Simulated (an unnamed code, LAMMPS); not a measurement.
# Hybrid functionals on liquid Al2O3 at 2400 K (210 atoms), part 4 of 4

Wanted: a ladder of functionals for liquid Al2O3 at 2400 K (210 atoms) at one geometry.

unnamed code; Kohn-Sham DFT, PBE, PAW (set soft_2), plane waves.

The cell: 84 Al and 126 O. The starting topology of bonds comes from the classical model. The Brillouin zone is sampled at Γ only, in a cell whose shortest periodic width is 13 Å.

So far. Step 11 (Functional PBE0, support functions): Forces differ from the reference by 171 meV/Å r.m.s., 6.7 % of their size; the pressure by -5.6 GPa and the gap by +2.0 eV. It took 1.9 min and 15 cycles; the reference's time can't be set against it, since the two runs asked for unlike analyses. The two runs also began from different starting densities, which bears on cycles and time. Against plane waves with the same functional the forces differ by 0.89 meV/Å r.m.s.

## 13. What each setting buys

Differences are against the plane-wave reference (Kohn-Sham DFT, PBE, PAW (set soft_2), plane waves), whose r.m.s. force component is 2.55 eV/Å. Times are for 1 × NVIDIA H100 80GB HBM3 with 10 threads of AMD EPYC 7R13 (Zen 3), shared host. The reference's time includes grids, which some other runs skip.

```csv
run,"Δ force, r.m.s. (meV/Å)",share of r.m.s. force (%),Δ pressure (GPa),Δ gap (eV),cycles,time,host memory (GiB),planned on the GPU (GiB)
reference,-,-,-,-,11,4.1 s,1.3,7
functional HSE06,168,6.58,-5.54,1.28,29,66 s,10,9.1
functional r2SCAN (500 eV),129,5.04,-5.07,0.428,10,6.2 s,1.6,8.4
functional LDA,167,6.55,-8.22,-0.0478,12,4.1 s,1.3,7
"functional HSE06, support functions",168,6.59,-5.54,1.28,14,22 s,3.4,16
functional PBE0,170,6.68,-5.64,2.01,31,69 s,10.0,9.1
functional PBEsol,48.9,1.92,-3.48,-0.041,12,3.4 s,1.3,7
functional B3LYP,198,7.75,-3.27,1.68,20,65 s,10,9.1
"functional PBE0, support functions",171,6.69,-5.64,2.01,15,1.9 min,3.9,38
```

## 14. What the reference run shows

The comparisons rest on this run, so its electronic structure is set out here.

Neighbours are counted within 2.43 Å (O-Al).

Length of the force by element and coordination:

```csv
element,coordination,atoms,mean length of the force (eV/Å),spread,least,most
Al,all,84,4.58,2.21,0.874,11.4
Al,3,7,5.68,1.17,4.29,7.45
Al,4,58,4.75,2.29,0.874,11.4
Al,5,16,3.57,1.71,1.28,6.70
Al,6,3,4.15,2.68,2.22,7.94
O,all,126,3.35,2.02,0.350,11.7
O,2,33,3.52,2.25,0.661,9.67
O,3,87,3.18,1.87,0.350,11.7
O,4,6,4.81,2.06,1.08,8.08
```

Löwdin charges by element and coordination (they lack the spilled electrons, 0.042 e an atom on average):

```csv
element,coordination,atoms,mean charge (e),spread,least,most
Al,all,84,1.34,0.0381,1.26,1.44
Al,3,7,1.36,0.036,1.32,1.43
Al,4,58,1.35,0.0369,1.26,1.44
Al,5,16,1.32,0.0263,1.26,1.36
Al,6,3,1.29,0.0094,1.28,1.31
O,all,126,-0.825,0.0312,-0.910,-0.748
O,2,33,-0.838,0.0346,-0.910,-0.767
O,3,87,-0.821,0.0274,-0.886,-0.770
O,4,6,-0.817,0.0405,-0.875,-0.748
```

Density of states as counts of states in windows of 1 eV (from the Fermi level), total and the larger projections:

```csv
from (eV),to (eV),total,O p,Al p,Al s,O s
-18,-17,43.3,0.3,5.8,1.3,35.7
-17,-16,8.2,0.1,1.0,0.3,6.8
-16,-10,0.0,0.0,0.0,0.0,0.0
-10,-9,10.9,8.1,0.8,1.6,0.2
-9,-8,44.2,33.4,3.8,5.9,1.0
-8,-7,72.2,55.5,7.3,7.3,1.7
-7,-6,95.0,75.4,11.8,5.1,2.0
-6,-5,119.3,100.1,12.9,3.1,2.1
-5,-4,127.6,112.3,10.0,2.0,1.8
-4,-3,120.0,109.7,6.1,1.1,1.4
-3,-2,109.1,102.1,3.7,0.7,1.1
-2,-1,55.5,52.5,1.6,0.2,0.4
-1,0,2.2,2.1,0.1,0.0,0.0
0,1,2.0,0.2,0.2,1.1,0.5
1,2,8.1,2.0,2.2,2.5,1.2
2,3,20.9,4.6,6.3,6.3,2.8
3,4,33.0,6.1,13.0,8.5,3.7
4,5,55.1,8.8,26.3,11.4,4.8
```

The curve was stored every 0.10 eV, coarse against its broadening of 0.08 eV, so these counts are rough.

Between -23 and -18 eV lie 201 more states.

The levels nearest the highest filled one (over half full), pooled over k-points and spins:

```csv
level less the highest filled one (eV),occupation
-0.610,2.00
-0.527,1.99
-0.515,1.99
-0.420,1.99
-0.387,1.99
0,1.93
1.27,0.118
2.24,0.001
2.29,0.001
2.53,0
2.56,0
2.77,0
```

Valence density in the ac plane at fractional y = 0.108, with atoms of Al and O within 0.2 Å of it. It is the smooth field of the valence electrons, not physical close to the nuclei.

Values in e/Å³, 13 rows by 16 columns, each cell a mean:
```
0.0 0.1 0.1 0.2 0.1 0.3 2.5 1.3 0.2 0.3 0.1 0.0 0.0 0.0 0.0 0.0
0.0 0.0 0.2 1.1 0.9 0.2 0.4 0.2 0.2 0.3 0.1 0.3 0.4 0.1 0.1 0.1
0.0 0.1 0.1 0.5 0.4 0.1 0.1 0.2 0.6 0.3 0.2 2.2 3.6 0.4 0.4 0.2
0.3 2.5 1.1 0.2 0.8 0.7 0.1 0.2 0.4 0.2 0.1 0.3 0.3 0.1 0.1 0.1
0.3 1.7 0.7 0.2 2.8 2.3 0.2 0.5 0.3 0.1 0.3 0.2 0.1 0.0 0.1 0.1
0.2 0.1 0.1 0.1 0.1 0.1 0.1 0.8 0.5 0.1 0.1 0.2 0.2 0.1 0.9 1.6
0.2 0.2 1.2 0.6 0.1 0.1 0.1 0.1 0.3 0.3 0.2 2.7 2.6 0.2 0.8 1.3
0.1 0.2 0.7 0.5 0.1 0.3 0.2 0.2 1.9 3.7 0.4 1.0 1.0 0.1 0.1 0.1
0.1 0.1 0.2 1.3 1.1 0.1 0.0 0.1 0.3 0.6 0.2 0.4 0.2 0.1 0.2 0.1
0.4 0.3 0.3 2.8 2.2 0.1 0.0 0.1 0.1 0.1 0.6 4.1 1.4 0.1 0.0 0.1
0.2 0.2 0.1 0.2 0.1 0.1 0.1 0.5 1.5 0.3 0.1 0.5 0.3 0.2 0.3 0.1
0.1 0.4 0.5 0.1 0.1 0.1 0.1 0.4 0.9 0.2 0.0 0.0 0.1 1.9 3.9 0.4
0.1 0.5 0.7 0.2 0.1 0.1 0.3 0.2 0.1 0.1 0.0 0.0 0.0 0.3 0.6 0.1
```
Columns run along a (13.5 Å), rows up along c (13.5 Å). Atoms in or near the plane, at fractional coordinates: Al at (0.65, 0.71), Al at (0.58, 0.26), Al at (0.44, 0.47), Al at (0.26, 0.40), Al at (0.02, 0.36), O at (0.88, 0.10), O at (0.30, 0.66), O at (0.74, 0.47), O at (0.72, 0.25), O at (0.56, 0.40), O at (0.23, 0.28), O at (0.75, 0.80).

Electrostatic potential energy in the ac plane at fractional y = 0.108, with atoms of Al and O within 0.2 Å of it. With pseudopotentials it is smooth inside the atoms' cores, unlike the true potential.

Values in eV, 13 rows by 16 columns, each cell a mean:
```
  8   0  -8   0   5   2 -17  -6  -7   0   9  11  10   6   5   8
 10   9   7  -2  -9 -10  -1   6   1   6  11  10   6  -6  -7   3
 11  10   6   3   3   0   0   4   5   6   2 -11 -20   1  -2   7
  7 -11  -9  -3   1  -1  -9  -8   4  -2  -5  -5   8  11  10   8
 -1  -6   2   7 -14 -11  -2  -2   7   6  -1   3   8  10   7  -5
  4  10  11  11  11  10   7  -1   6  10   8   5   4   8   1 -10
  9  10  -1   2   1   4  -6  -5   2   8   6 -14 -12  10   4  -3
 -6   0   2  -7  -5  -3  -2  -3 -10 -21   8  -1  -1   9  10   1
 -8  -5   7  -6  -9   6   9   9   4  -5   4   5   5   9   9  -2
  5   4  -1 -15  -7  11  10   9  -4  -6  -8 -25  -5   9  10   8
  9   3  -9   0  10   7   1   3  -7   0   4   1   1   6   8   9
  9   7   3   7   9   2  -9  -3   2  10   9   7   6  -9 -22   6
  9   2  -7   3   9   8   4   6   6   8  10  10  10   9   5   9
```
Columns run along a (13.5 Å; values clipped at the 3rd and 97th percentile), rows up along c (13.5 Å). Atoms in or near the plane, at fractional coordinates: Al at (0.65, 0.71), Al at (0.58, 0.26), Al at (0.44, 0.47), Al at (0.26, 0.40), Al at (0.02, 0.36), O at (0.88, 0.10), O at (0.30, 0.66), O at (0.74, 0.47), O at (0.72, 0.25), O at (0.56, 0.40), O at (0.23, 0.28), O at (0.75, 0.80).

Mean Löwdin charges: Al +1.34, O -0.83 e (they miss 0.88 % of the electrons, so they add up to more than the cell's charge). The largest share in the top eV of filled states is O p (96 % of the projected weight), and in the lowest eV of empty states Al s (42 % of the projected weight).

## 15. Structure statistics

Bonds and neighbours are counted at the geometry of the runs.

Density 2.92 g/cm³, 11.59 Å³ an atom.

g(r), total and by pair (bins of 0.2 Å):

```csv
r (Å),total,O-O,O-Al,Al-Al
1.40,0.02,0.00,0.04,0.00
1.60,1.29,0.00,2.70,0.00
1.80,2.02,0.00,4.19,0.00
2.00,0.82,0.00,1.70,0.00
2.20,0.35,0.00,0.73,0.00
2.40,0.42,0.70,0.31,0.14
2.60,0.98,1.91,0.42,0.52
2.80,1.33,2.46,0.41,1.54
3.00,1.33,2.00,0.57,2.10
3.20,1.02,1.29,0.59,1.72
3.40,0.99,0.96,0.81,1.62
3.60,0.95,0.73,1.04,1.20
3.80,1.00,0.62,1.34,0.87
4.00,1.04,0.60,1.50,0.60
4.20,0.99,0.50,1.40,0.86
4.40,1.04,0.84,1.27,0.77
4.60,1.01,0.89,1.11,0.97
4.80,0.99,1.19,0.90,0.81
5.00,1.00,1.20,0.85,1.01
5.20,0.98,1.23,0.80,0.95
5.40,1.00,1.27,0.73,1.18
5.60,0.98,1.19,0.81,1.05
5.80,0.94,1.07,0.79,1.07
6.00,0.98,0.82,1.04,1.20
6.20,1.03,0.94,1.09,1.05
6.40,1.00,0.79,1.21,0.85
6.60,0.98,0.78,1.17,0.84
```

Bonds by pair of elements; cutoffs follow the first minimum of g(r), held within bounds set by covalent radii, and pairs that aren't listed don't count as bonded:

```csv
pair A-B,cutoff (Å),bonds,mean length (Å),spread (Å),shortest (Å),B about A,A about B
O-Al,2.43,351,1.86,0.202,1.49,2.79,4.18
```

How many atoms have how many bonded neighbours:

```csv
element,mean,2,3,4,5,6
Al,4.18,0,7,58,16,3
O,2.79,33,87,6,0,0
```

Oxygen atoms by the number of network formers (Si, P, Ge, B, Al, As, Ga) bound to them:

```csv
network formers bound to O,O atoms,per cent
0,0,0
1,0,0
2,33,26.2
3,87,69
4,6,4.8
```

Network units: each former by its oxygen neighbours and how many of them bridge to another former:

```csv
former,O neighbours,bridging O,atoms
Al,3,3,7
Al,4,4,58
Al,5,5,16
Al,6,6,3
```

Rings of the network by King's shortest-path rule, up to 12 atoms, one path for each pair of neighbours; H, halogens, alkali and alkaline-earth atoms are left out, and the last column divides by all other atoms, bonded or not:

```csv
ring size (atoms),rings,per network atom
4,35,0.167
6,72,0.343
8,132,0.629
10,78,0.371
12,25,0.119
```

First main peaks of g(r), for some of the pairs, lie near 2.8 Å (O-O), 1.7 Å (O-Al) and 3.1 Å (Al-Al). With the cutoffs above, 69 % of Al atoms have 4 and 69 % of O atoms have 3 bonded neighbours. 26 % of the oxygens bridge two formers (Al) and 0 % are non-bridging; 69 % join three; 5 % join four. The commonest Al unit has 4 oxygens, 4 of them shared with other formers (58 of 84 atoms). Rings of 8 atoms are the most common (39 % of those counted); sizes run from 4 to 12, where the search stops.

A closer look about O97, picked at random: 8 atoms, nearest first, numbered in the order of the input, with positions taken from that point.

```csv
atom,x,y,z,distance (Å),bonds,Löwdin charge (e),Fx,Fy,Fz (eV/Å)
O97,0.00,0.00,0.00,0.00,2,-0.87,-8.29,2.58,-4.26
Al54,1.35,-0.44,0.51,1.50,3,1.32,6.48,-1.27,0.86
Al53,-1.15,1.20,-1.63,2.33,4,1.35,1.84,0.80,1.84
O205,1.32,0.92,1.90,2.49,3,-0.81,-0.74,-0.90,0.11
O95,-0.32,-2.53,1.06,2.76,2,-0.85,0.68,0.53,1.39
Al5,-0.41,0.65,2.71,2.82,5,1.32,2.43,-3.30,-0.93
O193,-1.39,1.86,1.64,2.84,4,-0.75,-0.97,-0.46,-0.09
O192,-2.62,-1.08,0.29,2.85,3,-0.84,-3.14,1.90,0.20
```

The column of bonds counts only the pairs O-Al within 2.43 Å; other neighbours, such as metal atoms beside each other in a compound, aren't counted, and periodic images can show an atom twice.

## 16. Summary of results

| Item | Value |
| --- | --- |
| free energy per atom | -556.3368 eV/atom |
| pressure | 6.255 GPa |
| r.m.s. force component | 2.549 eV/Å |
| gap (highest filled to lowest empty level) | 1.266 eV |
| wall time of the 10 DFT runs | 6 min |

In order of size, the gap is 1.22 eV (LDA), 1.23 eV (PBEsol), 1.27 eV (PBE), 1.69 eV (r2SCAN), 2.54 eV (HSE06), 2.95 eV (B3LYP) and 3.28 eV (PBE0). Among the changes of functional, dispersion, potentials or spin set against this reference that can be judged, functional B3LYP moves the forces most, by 198 meV/Å r.m.s. (7.7 %). Left aside here: functional HSE06, support functions (168 meV/Å) and functional PBE0, support functions (171 meV/Å). The gap changes by +1.28 eV with HSE06.

The highest filled and lowest empty levels lie 1.27 eV apart (at Γ alone), but 2 levels are partly filled, by over 2 %, under the smearing. With the cutoffs above, 69 % of Al atoms have 4 and 69 % of O atoms have 3 bonded neighbours. 26 % of the oxygens bridge two formers (Al) and 0 % are non-bridging; 69 % join three; 5 % join four.

What to keep in mind: The force components of 2.5 eV/Å r.m.s. reflect the temperature of the frame as well as the gap between the generating potential and DFT. The stress is far from hydrostatic: its diagonal is 9.1, 5.3, 4.5 GPa, compression counted positive. The pressure of 6.3 GPa is that of one thermal frame, in which the classical model's bond lengths enter as well as the volume, without the kinetic term.

[Logs are printed without paths, hosts, clocks, repeated set-up lines and the standing remarks that a program may print on its own settings, such as how far it seeks lower states.]

[Hosts, paths, dates, database ids (printed as entryN), source tags and the programs' standing remarks are cut or masked in the printed files.]
